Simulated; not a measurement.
# Static equation of state of random alloy of the diamond Si-Ge line, x = 0.75 (64 atoms)

The cell holds 64 atoms: 16 Si and 48 Ge. Cell: a = 11.359 Å, b = 11.358 Å, c = 11.359 Å, α = 90.0°, β = 90.0°, γ = 90.0°. It derives from Si and Ge. The starting structure: Diamond Si-Ge: 64 atoms, 48 of 64 Si sites given to Ge at random, cell and internal coordinates interpolated linearly between the end members (Vegard's rule); not relaxed, displaced by a Gaussian of 0.02 Å. Lattice constants are starting values near those of PBE.

Calculated with an electronic-structure code: Kohn-Sham DFT, PBE, PAW (set soft_2), plane waves; cutoff 420 eV, Γ point, fixed occupations. Cell and atoms were relaxed first, to V0 = 22.898 Å³ an atom at a residual P0 = 0.002 GPa. The cell was then scaled evenly, and the atoms were relaxed at each volume.

| volume (Å³/atom) | pressure (GPa) |
| --- | --- |
| 20.608 | 9.364 |
| 21.524 | ? |
| 22.211 | 2.286 |
| 23.585 | -1.912 |

**Question.** Fit the third-order Birch–Murnaghan equation to the rows given and interpolate to the withheld row.

**Working.**

Take the Eulerian strain f = ½[(V0/V)^(2/3) − 1] and the normalised pressure F = (P − P0) / [3f(1 + 2f)^(5/2)]. The third-order Birch–Murnaghan equation is then the line F = B0 + (3/2)B0(B′ − 4) f, so u = f and v = F.

```
      u = f  v = F (GPa)
  0.0363829      71.9562
  0.0102570      70.5502
-0.00975656      68.6854
```

With n = 3: mean u = 0.0122945, mean v = 70.3973, Σ(u − ū)² = 0.0010707, Σ(u − ū)(v − v̄) = 0.074989. Slope b = 0.074989 / 0.0010707 = 70.041; intercept a = v̄ − b ū = 69.536.

So B0 = a = 69.5 GPa and B′ = 4 + 2b/(3a) = 4.67. At the withheld volume f = 0.02106, F = a + b f = 71.01 GPa, and P = P0 + 3f(1 + 2f)^(5/2) F.

Prediction at 21.524: 4.975 GPa. The run gave 4.988 GPa, so the fit is low by 0.013 GPa (0.26 % of the value).

B′ = 4.7 lies in the range of 3 to 6 that is common for dense crystals. Among the rows given, the largest miss of the fit is at 20.608, by 0.017 GPa (0.15 % of the range of the table).

Limits: Static cells at zero temperature; the cell shape is held. The program notes that the SCF threshold of these relaxations is loose for the stress. Only the Γ point is sampled, in a cell whose shortest periodic width is 11 Å.

Wall times in the study that this comes from, which may hold more runs than are used here (PBE, SiGe3, 64 atoms, k-mesh 1×1×1, cutoff 420 eV), all on 4 threads of Arm Neoverse V2, shared host:

| run | runs | wall time |
| --- | --- | --- |
| SCF and DOS | 1 | 26 s |
| relaxation of atoms | 4 | 31 to 33 s each |

[Logs are printed without paths, hosts, clocks, repeated set-up lines and the standing remarks that a program may print on its own settings, such as how far it seeks lower states.]

[Hosts, paths, dates, database ids (printed as entryN), source tags and the programs' standing remarks are cut or masked in the printed files.]
